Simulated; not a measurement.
## The stack of Zr2CS2 MXene under blue phosphorene, shifted by two thirds of the diagonal under a gate

Aim: charge, voltage and capacitance of the stack of Zr2CS2 MXene under blue phosphorene, shifted by two thirds of the diagonal in a field-effect set-up.

Method: plane-wave DFT, PBE-D3(BJ), built-in PAW.

## (1) The structure

The cell holds 7 atoms: 2 S, 2 Zr, 1 C and 2 P. Its edges and angles: a = 3.284 Å, b = 3.284 Å, c = 52.160 Å, α = 90.0°, β = 90.0°, γ = 120.0°. Regions: layer 1: Zr2CS2 MXene, 5 atoms (2 S, 2 Zr and 1 C); layer 2: blue phosphorene, 2 atoms (2 P). Vacuum lies along c.

Coordinates:

```cif
data_structure
_symmetry_space_group_name_H-M 'P 1'
_symmetry_Int_Tables_number 1
_cell_length_a 3.2845
_cell_length_b 3.2845
_cell_length_c 52.1603
_cell_angle_alpha 90.000
_cell_angle_beta 90.000
_cell_angle_gamma 120.000
_cell_volume 487.31
loop_
_atom_site_label
_atom_site_type_symbol
_atom_site_fract_x
_atom_site_fract_y
_atom_site_fract_z
_atom_site_occupancy
S1 S 0.33333 0.66667 0.39877 1
Zr2 Zr 0.66667 0.33333 0.43352 1
C3 C 0.00000 0.00000 0.45840 1
Zr4 Zr 0.33333 0.66667 0.48328 1
S5 S 0.66667 0.33333 0.51802 1
P6 P 0.33333 0.66667 0.57746 1
P7 P 0.00000 0.00000 0.60123 1
```

## (2) Relaxation

The starting cell is a guess, so the in-plane lattice and the atoms are relaxed first, with the slab cut off from its images along the normal.

File input.yaml:

```yaml
crystal:
  lattice:
    - [3.2845, 0.0, 0.0]
    - [-1.64225, 2.8444604387, 0.0]
    - [0.0, 0.0, 52.1602985317]
  atoms:
    - { symbol: S, position: [0.3333333333, 0.6666666667, 0.3987707238] }
    - { symbol: Zr, position: [0.6666666667, 0.3333333333, 0.4335174094] }
    - { symbol: C, position: [0.0, 0.0, 0.4583974773] }
    - { symbol: Zr, position: [0.3333333333, 0.6666666667, 0.4832775454] }
    - { symbol: S, position: [0.6666666667, 0.3333333333, 0.5180242309] }
    - { symbol: P, position: [0.3333333333, 0.6666666667, 0.5774564061] }
    - { symbol: P, position: [0.0, 0.0, 0.6012292762] }
  periodic: [true, true, false]
kpoints:
  mp_grid: { grid: [12, 12, 1] }
hamiltonian:
  xc: pbe
  dispersion: d3bj
scf:
  occupations: { method: fermi_dirac, width: 0.05 }
  convergence: { dr2_threshold: 1.0e-09 }
relax:
  f_tol: 0.004
  max_steps: 90
  cell: {}
output:
  write_potential: true
  write_density: true
  volumetric_format: npy
```

The run is started by

```console
> dft run input.yaml --threads 4 --pin off --max-ram 12288MiB --backend cpu --events-out ev --progress --plain --runs-dir out
```

Numbers of over 12 decimals in the logs are rounded to 6 here.

Log:

```text
Warning: relax.cell: scf.convergence.dr2_threshold = 1e-9 eV is looser than the 1.65591945063e-10 eV advised for a relaxation that steers and ends on the stress (1e-10 eV for each atom of the cell: 7, times the square of relax.cell.stress_2d_tol = 0.05 N/m over 20.6 Å (the atoms' height at the walk's start and 5 Å past either face), 2.432e-2 GPa, over a crystal's default 0.05). What an SCF threshold leaves in a stress goes as its square root, and in the free energy as the threshold itself, and one threshold admits the most on a small cell: [figures from the program's tests cut] Set scf.convergence.dr2_threshold to 1.65591945063e-10 eV or tighter. [rest of the remark cut]
Engine: dft, aarch64-unknown-linux-gnu
Pseudopotentials: kind: paw
Pseudopotential: S, paw, valence charge 6, recommended cutoff 420 eV (normal), S.paw
Pseudopotential: Zr, paw, valence charge 12, recommended cutoff 420 eV (normal), Zr.paw
Pseudopotential: C, paw, valence charge 4, recommended cutoff 420 eV (normal), C.paw
Pseudopotential: P, paw, valence charge 5, recommended cutoff 420 eV (normal), P.paw
Functional definition: PBE
  parameter kappa = 0.804
  parameter beta = 0.066725
  exchange = pbe_x(kappa = kappa, mu = beta*pi^2/3)
  correlation = pbe_c(beta = beta)
Crystal: 7 atoms, lattice volume = 487.314 Å³
Basis set: ecut = 420 eV, 9715 PW (Γ), exchange–correlation on 48×48×720 points (8 copies of the dense FFT grid, shifted against one another)
Bands: 32, of which v1, the nominal top of the filled ones, is band 25 counted from 1 (24 counted from 0)
Symmetry: 6 space group operations
Space group: P3m1 (ITA 156), of the structure as read, at distance tolerance 7.9e-5 Å
k-points: 19 of 144 (time reversal used)
Non-local potential: S, projectors of the file, l = 0: 2, l = 1: 2, l = 2: 2
Non-local potential: Zr, projectors of the file, l = 0: 3, l = 1: 2, l = 2: 2, l = 3: 2
Non-local potential: C, projectors of the file, l = 0: 2, l = 1: 2, l = 2: 1
Non-local potential: P, projectors of the file, l = 0: 2, l = 1: 2, l = 2: 2
PAW form: soft (Blöchl's): semilocal exchange-correlation on the pseudo side does not see the compensation charge
PAW one-centre angular grid: S, 110 points (default); XC on 64 Gauss nodes
PAW one-centre angular grid: Zr, 590 points (default); XC on 64 Gauss nodes
PAW one-centre angular grid: C, 110 points (default); XC on 64 Gauss nodes
PAW one-centre angular grid: P, 110 points (default); XC on 64 Gauss nodes
Initial density: superposition of atomic densities (neutral atoms: chi_scale 0, normalization atom), corrected by the library's trained network
Initial wavefunctions: pseudopotential atomic-orbital guess
Functional: x = pbe(κ = 0.804, μ = 0.219515), c = pbe(β = 0.066725)
SCF iter   1: F=—  HF=-11941.659823 eV  |F-HF|=—  |Δ(HF+E_count)|=         —  Δρ=2.05e-3  dr2=2.39e-1  ethr=1.77e-3  ⟨swp⟩=13.4  Hψ=4781  notcnv=0  defer=3
preconditioner: auto → LDOS  [metal: Δε(μ)=0.103 eV  Ē_g=7.761 eV  σ=0.050 eV  W_gap=0.45  n_scr=30 (ndim 8)  ℏωp=9.8 eV  f_vac=0.722  D(μ)=2.22/eV (n_scr^D=14)  β→1.0]
SCF iter   2: F=—  HF=-11942.106203 eV  |F-HF|=—  |Δ(HF+E_count)|=   4.46e-1  Δρ=9.96e-3  dr2=2.94e1  ethr=4.78e-4  ⟨swp⟩=5.1  Hψ=1443  notcnv=0  defer=24  recentre
SCF iter   3: F=—  HF=-11941.654836 eV  |F-HF|=—  |Δ(HF+E_count)|=   4.51e-1  Δρ=1.56e-3  dr2=1.97e-1  ethr=4.78e-4  ⟨swp⟩=4.7  Hψ=1325  notcnv=0  defer=23
SCF iter   4: F=—  HF=-11941.647633 eV  |F-HF|=—  |Δ(HF+E_count)|=   7.20e-3  Δρ=1.18e-3  dr2=1.42e-1  ethr=3.94e-4  ⟨swp⟩=1.7  Hψ=805  notcnv=0  defer=19
SCF iter   5: F=—  HF=-11941.637426 eV  |F-HF|=—  |Δ(HF+E_count)|=   1.02e-2  Δρ=5.02e-4  dr2=5.41e-2  ethr=2.84e-4  ⟨swp⟩=2.3  Hψ=773  notcnv=0  defer=19
SCF iter   6: F=—  HF=-11941.635715 eV  |F-HF|=—  |Δ(HF+E_count)|=   1.71e-3  Δρ=3.60e-4  dr2=2.70e-2  ethr=1.08e-4  ⟨swp⟩=1.5  Hψ=821  notcnv=0  defer=23
SCF iter   7: F=—  HF=-11941.634508 eV  |F-HF|=—  |Δ(HF+E_count)|=   1.21e-3  Δρ=2.49e-4  dr2=8.10e-3  ethr=5.39e-5  ⟨swp⟩=1.7  Hψ=640  notcnv=0  defer=23
SCF iter   8: F=—  HF=-11941.634202 eV  |F-HF|=—  |Δ(HF+E_count)|=   3.05e-4  Δρ=9.16e-5  dr2=9.12e-5  ethr=1.62e-5  ⟨swp⟩=2.3  Hψ=764  notcnv=0  defer=23
SCF iter   9: F=—  HF=-11941.634167 eV  |F-HF|=—  |Δ(HF+E_count)|=   3.51e-5  Δρ=5.03e-5  dr2=1.91e-4  ethr=1.82e-7  ⟨swp⟩=3.4  Hψ=1340  notcnv=0  defer=23
SCF iter  10: F=—  HF=-11941.634152 eV  |F-HF|=—  |Δ(HF+E_count)|=   1.55e-5  Δρ=1.45e-5  dr2=1.12e-5  ethr=1.82e-7  ⟨swp⟩=2.8  Hψ=877  notcnv=0  defer=23
SCF iter  11: F=—  HF=-11941.634161 eV  |F-HF|=—  |Δ(HF+E_count)|=   8.93e-6  Δρ=6.00e-6  dr2=2.81e-7  ethr=2.23e-8  ⟨swp⟩=3.1  Hψ=999  notcnv=0  defer=23
SCF iter  12: F=—  HF=-11941.634038 eV  |F-HF|=—  |Δ(HF+E_count)|=   1.23e-4  Δρ=2.43e-6  dr2=1.41e-7  ethr=5.61e-10  ⟨swp⟩=3.3  Hψ=1335  notcnv=0  defer=25
SCF iter  13: F=—  HF=-11941.634038 eV  |F-HF|=—  |Δ(HF+E_count)|=   3.85e-8  Δρ=2.34e-6  dr2=3.19e-7  ethr=2.83e-10  ⟨swp⟩=3.1  Hψ=1145  notcnv=0  defer=25
SCF iter  14: F=—  HF=-11941.634038 eV  |F-HF|=—  |Δ(HF+E_count)|=   1.99e-8  Δρ=9.34e-7  dr2=3.24e-8  ethr=2.83e-10  ⟨swp⟩=2.0  Hψ=767  notcnv=0  defer=25
SCF iter  15: F=-11941.634038 eV  HF=-11941.634038 eV  |F-HF|=3.33e-10  |Δ(HF+E_count)|=   1.08e-9  Δρ=1.14e-7  dr2=9.04e-10  ethr=2.00e-12  ⟨swp⟩=12.1  Hψ=6159  notcnv=0
SCF 1 converged in 15 iterations: F = -11941.634038 eV  dr2 = 9.04e-10
  greatest PAW one-centre occupation: 0.996 electrons in one spin orbital (limit 2), on the Zr atom at site 3 (counted from 0), in its partial waves of l = 0
relax step   1: F+E_penalty+E_count = -11941.63403774 eV  Δ(F+E_penalty+E_count) = +0.000e0 eV  max|allowed force component| = 2.188e0 eV/Å  Δτ_max = 0.0000 Å  P = +6.638 N/m  Ω = 487.314 Å³  fix = [c, alpha, beta]  reactions: c +0.000 N/m  (15 SCF iters, accepted)
Crystal: 7 atoms, lattice volume = 510.449 Å³
Basis set: ecut = 420 eV, 10087 PW (Γ), exchange–correlation on 48×48×720 points (8 copies of the dense FFT grid, shifted against one another)
Initial density: handed on by an earlier stage of this run
Initial wavefunctions: those handed on with the density
iter 1 solved again at ethr=1.18e-3 eV; its pass at ethr=3.10e-3 eV (dr2=5.89e-1 eV) is discarded
SCF iter   1: F=—  HF=-11942.134503 eV  |F-HF|=—  |Δ(HF+E_count)|=         —  Δρ=7.29e-3  dr2=5.95e-1  ethr=1.18e-3  ⟨swp⟩=2.3  Hψ=5627  notcnv=0  defer=1
preconditioner: auto → LDOS  [insulator: Δε(μ)=0.230 eV  Ē_g=7.908 eV  σ=0.050 eV  W_gap=0.58  n_scr=30 (ndim 8)  ℏωp=9.6 eV  f_vac=0.728  D(μ)=1.43/eV (n_scr^D=10)  ε∞_Penn≈2.5  β→1.0]
[...]
relax step   6: F+E_penalty+E_count = -11942.17296289 eV  Δ(F+E_penalty+E_count) = -4.766e-3 eV  max|allowed force component| = 1.920e-1 eV/Å  Δτ_max = 0.0538 Å  P = -0.103 N/m  Ω = 523.885 Å³  energy of the carried Pulay correction = -3.119e-3 eV  fix = [c, alpha, beta]  reactions: c -0.000 N/m  (8 SCF iters, accepted)
relax step   7: F+E_penalty+E_count = -11942.17467531 eV  Δ(F+E_penalty+E_count) = -1.712e-3 eV  max|allowed force component| = 1.105e-1 eV/Å  Δτ_max = 0.0214 Å  P = -0.039 N/m  Ω = 523.805 Å³  energy of the carried Pulay correction = -3.112e-3 eV  fix = [c, alpha, beta]  reactions: c -0.000 N/m  (8 SCF iters, accepted)
relax step   8: F+E_penalty+E_count = -11942.17502825 eV  Δ(F+E_penalty+E_count) = -3.529e-4 eV  max|allowed force component| = 4.977e-2 eV/Å  Δτ_max = 0.0122 Å  P = +0.007 N/m  Ω = 523.551 Å³  energy of the carried Pulay correction = -3.091e-3 eV  fix = [c, alpha, beta]  reactions: c +0.000 N/m  (7 SCF iters, accepted)
relax step   9: F+E_penalty+E_count = -11942.17531151 eV  Δ(F+E_penalty+E_count) = -2.833e-4 eV  max|allowed force component| = 3.579e-3 eV/Å  Δτ_max = 0.0066 Å  P = +0.001 N/m  Ω = 523.696 Å³  energy of the carried Pulay correction = -3.103e-3 eV  fix = [c, alpha, beta]  reactions: c +0.000 N/m  (7 SCF iters, accepted)
relax step  10: F+E_penalty+E_count = -11942.18028370 eV  Δ(F+E_penalty+E_count) = -4.972e-3 eV  max|allowed force component| = 2.416e-3 eV/Å  Δτ_max = 0.0000 Å  P = +0.090 N/m  Ω = 523.696 Å³  fix = [c, alpha, beta]  reactions: c +0.000 N/m  stress off target by 8.95e-2 N/m on what of the cell is left free  SCF on the basis re-selected at this cell (its energy is not comparable with the rows above)  (5 SCF iters)
relax step  11: F+E_penalty+E_count = -11942.18026982 eV  Δ(F+E_penalty+E_count) = +1.388e-5 eV  max|allowed force component| = 4.461e-3 eV/Å  Δτ_max = 0.0044 Å  P = -0.003 N/m  Ω = 524.050 Å³  energy of the carried Pulay correction = -3.047e-5 eV  fix = [c, alpha, beta]  reactions: c -0.000 N/m  (6 SCF iters, accepted)
relax step  12: F+E_penalty+E_count = -11942.18027482 eV  Δ(F+E_penalty+E_count) = -5.005e-6 eV  max|allowed force component| = 1.444e-4 eV/Å  Δτ_max = 0.0010 Å  P = -0.000 N/m  Ω = 524.018 Å³  energy of the carried Pulay correction = -2.768e-5 eV  fix = [c, alpha, beta]  reactions: c -0.000 N/m  (5 SCF iters, accepted)
iter 1 solved again at ethr=8.58e-7 eV; its pass at ethr=3.10e-3 eV (dr2=4.29e-4 eV) is discarded
SCF iter   1: F=—  HF=-11942.180477 eV  |F-HF|=—  |Δ(HF+E_count)|=         —  Δρ=2.02e-6  dr2=1.43e-8  ethr=8.58e-7  ⟨swp⟩=5.4  Hψ=7008  notcnv=0
eigensolver tolerance schedule: the retry pair's looser diagonalisation over-reported the residual by 30058.35 of it (diagonalisation noise at an unbounded share of the residual, at the tolerance the schedule requests for it); recorded, not acted on — ethr = c·dr2/N_el stays at c = 1.0e-1
SCF iter   2: F=—  HF=-11942.180295 eV  |F-HF|=—  |Δ(HF+E_count)|=   1.82e-4  Δρ=2.36e-6  dr2=5.13e-8  ethr=2.85e-11  ⟨swp⟩=6.6  Hψ=2858  notcnv=0
SCF iter   3: F=—  HF=-11942.180295 eV  |F-HF|=—  |Δ(HF+E_count)|=   6.02e-9  Δρ=9.66e-7  dr2=4.56e-9  ethr=2.85e-11  ⟨swp⟩=2.8  Hψ=1063  notcnv=0
SCF iter   4: F=—  HF=-11942.180294 eV  |F-HF|=—  |Δ(HF+E_count)|=   3.36e-7  Δρ=6.54e-7  dr2=2.43e-9  ethr=9.13e-12  ⟨swp⟩=2.0  Hψ=847  notcnv=0
SCF iter   5: F=-11942.180295 eV  HF=-11942.180295 eV  |F-HF|=5.67e-8  |Δ(HF+E_count)|=   2.79e-7  Δρ=1.40e-7  dr2=8.11e-11  ethr=2.00e-12  ⟨swp⟩=14.7  Hψ=5851  notcnv=0
SCF 13 converged in 5 iterations: F = -11942.180295 eV  dr2 = 8.11e-11
relax step  13: F+E_penalty+E_count = -11942.18029464 eV  Δ(F+E_penalty+E_count) = -1.982e-5 eV  max|allowed force component| = 1.462e-4 eV/Å  Δτ_max = 0.0000 Å  P = -0.000 N/m  Ω = 524.018 Å³  fix = [c, alpha, beta]  reactions: c -0.000 N/m  stress off target by 4.27e-4 N/m on what of the cell is left free  SCF on the basis re-selected at this cell (its energy is not comparable with the rows above)  (5 SCF iters)
basis re-selected at this cell: Δ(F+E_penalty+E_count) = -1.982e-5 eV, ΔP = +0.000 N/m vs the last step (what re-selecting the basis moved, of the pressure what is left beyond the Pulay correction that the steps carried, after the strain that the cell walked since its last selection, with what the two solves' SCF thresholds leave and, on support functions, any second-order correction that the steps lacked; it is no m [...]
WARN: The output density's exchange-correlation potential varies sharply where the density is thin. Do not read a vacuum level from v_tot or v_xc, or from such a field of the output density. On a cell that repeats whose density bears no net charge and no dipole along the vacuum's axis use v_es (v_loc + v_h of the components); under efield.dipole_correction with no amplitude use v_es + v_field, which holds any externa [...]
SCF converged after 5 iterations
Free energy (F): -11942.180295 eV
Harris-Foulkes:  -11942.180295 eV  (|F-HF|=5.67e-8)
Internal energy: -11942.166701 eV  (E = F + TS)
E sigma→0 (E₀):  -11942.173498 eV
Entropy (-TS):   -0.013594 eV (-1.942 meV/atom)
Fermi energy:    -5.603802 eV
--- Per-component energies (eV) ---
  E_band       = -967.537689
  E_kinetic    = 1110.132781
  E_local      = -218403.680359  (includes V_loc(G=0)·N_el)
  E_nonlocal   = 307.380864
  E_hartree    = 108474.738759
  E_xc         = -690.882912
  E_vxc        = -740.843206  (∫ρ·V_xc dr)
  E_paw        = -8344.726036  (= ΣΔE_a)
  E_vpaw       = -190.004880  (= ΣTr[D̂ρ^β])
  E_aug_tail   = 0.000064  (compensation charges beyond the density's cutoff)
  E_ewald      = 105607.208647
  E_disp       = -2.338510  (pairwise vdW)
  E_smearing   = -0.013594  (= −TS)
  E_closure    = -0.000000  (closes the sum)
  Σ components = -11942.180295   (vs F -11942.180295, Δ=0.00e0)
--- Forces (eV/Å), atoms counted from 1 ---
  atom   1  S     -0.00000000    -0.00000000    -0.00011341
  atom   2  Zr     0.00000000     0.00000000    -0.00009136
  atom   3  C      0.00000000     0.00000000    -0.00011990
  atom   4  Zr    -0.00000000    -0.00000000     0.00000399
  atom   5  S      0.00000000     0.00000000     0.00007496
  atom   6  P      0.00000000    -0.00000000     0.00014614
  atom   7  P      0.00000000     0.00000000     0.00009907
  max |Σ_I F_I| component: 5.15e-7 eV/Å
--- 2D stress c σ (N/m, compression-positive) ---
       -0.000427      -0.000000       0.000000
       -0.000000      -0.000427       0.000000
        0.000000       0.000000      -0.000000
  P = ½ c Tr σ = -0.0004 N/m
--- Band table (eV; the first three rows and the last of 19) ---
  k-point 0: bands = [... 21 lower, -6.9408, -5.3565, -5.3565, -5.2784, -4.3807, -4.3807, -4.1397, -3.6724, ... 3 higher]
  k-point 1: bands = [... 21 lower, -6.5894, -6.0619, -5.6967, -5.2990, -4.4637, -4.0594, -3.8218, -3.4266, ... 3 higher]
  k-point 2: bands = [... 21 lower, -7.0372, -6.4966, -6.1416, -5.6077, -4.9041, -3.9145, -3.6168, -3.2380, ... 3 higher]
  k-point 18: bands = [... 21 lower, -7.8707, -7.8660, -7.8483, -7.2395, -3.8483, -3.2811, -3.0356, -2.8323, ... 3 higher]
  the weakly bound empty levels are not read free of the cell's end (no_gap_told)
--- Relaxed structure (11 steps of the walk, 11 accepted, 2 SCFs on fresh bases) ---
  F+E_penalty+E_count = -11942.18029464 eV   max|allowed force component| = 1.462e-4 eV/Å   (the final SCF, on the basis selected at the relaxed cell)
  cell:  # Å, volume = 524.0175 Å³
    - [3.405944, 0, 0]
    - [-1.702972, 2.949634, 0]
    - [0, 0, 52.1602985317]
  atoms:
    - { symbol: S, position: [0.333333, 0.666667, 0.407039] }
    - { symbol: Zr, position: [0.666667, 0.333333, 0.437216] }
    - { symbol: C, position: [7.564832196998699e-17, 1.7994355606800223e-17, 0.463211] }
    - { symbol: Zr, position: [0.333333, 0.666667, 0.487979] }
    - { symbol: S, position: [0.666667, 0.333333, 0.519066] }
    - { symbol: P, position: [0.333333, 0.666667, 0.566681] }
    - { symbol: P, position: [7.002834065264053e-17, 6.754392972107299e-18, 0.589480] }
```

It took 2.2 min on 4 threads of Arm Neoverse V1, shared host; peak memory 0.96 GiB.

Relaxation path:

| step | energy less that of the first step (eV) | largest force component (eV/Å) | volume (Å³) |
| --- | --- | --- | --- |
| 1 | 0.0000 | 2.1880 | 487.31 |
| 2 | -0.3880 | 1.2725 | 510.45 |
| 3 | -0.4689 | 0.7374 | 525.53 |
| 4 | -0.5254 | 0.2096 | 520.17 |
| 5 | -0.5342 | 0.3386 | 523.26 |
| 6 | -0.5389 | 0.1920 | 523.88 |
| 7 | -0.5406 | 0.1105 | 523.81 |
| 8 | -0.5410 | 0.0498 | 523.55 |
| 9 | -0.5413 | 0.0036 | 523.70 |
| 10* | -0.5462 | 0.0024 | 523.70 |
| 11 | -0.5462 | 0.0045 | 524.05 |
| 12 | -0.5462 | 0.0001 | 524.02 |
| 13* | -0.5463 | 0.0001 | 524.02 |

Relaxation steps marked * repeat the geometry before them on a plane-wave basis chosen anew for their cell, so energy and pressure can jump there.

Forces are held to the 6 operations that the run works with; a distortion that breaks them can't arise in this run.

| cell as run | before | after | change |
| --- | --- | --- | --- |
| a (Å) | 3.284 | 3.406 | +3.7 % |
| b (Å) | 3.284 | 3.406 | +3.7 % |

The atoms that moved most (Å, along periodic axes as changes of fractional coordinates times the final cell, across vacuum about the mean position):

| atom | dx | dy | dz | length |
| --- | --- | --- | --- | --- |
| P7 | 0.000 | 0.000 | -0.613 | 0.613 |
| P6 | 0.000 | 0.000 | -0.562 | 0.562 |
| S1 | 0.000 | 0.000 | 0.431 | 0.431 |
| C3 | 0.000 | 0.000 | 0.251 | 0.251 |
| Zr4 | 0.000 | 0.000 | 0.245 | 0.245 |
| Zr2 | 0.000 | 0.000 | 0.193 | 0.193 |
| S5 | 0.000 | 0.000 | 0.054 | 0.054 |

This step gave:

```
energy at zero smearing : -11942.1735 eV
```

The lattice constant a goes from 3.284 to 3.406 Å.

(Part 1 of 3 ends here.)

[Logs are printed without paths, hosts, clocks, repeated set-up lines and the standing remarks that a program may print on its own settings, such as how far it seeks lower states.]

[Hosts, paths, dates, database ids (printed as entryN), source tags and the programs' standing remarks are cut or masked in the printed files.]

[Maps of the electrostatic potential energy from the program leave out the sawtooth potential of an applied field or a dipole correction, so their vacuum need not be flat; planar profiles and work functions include it.]
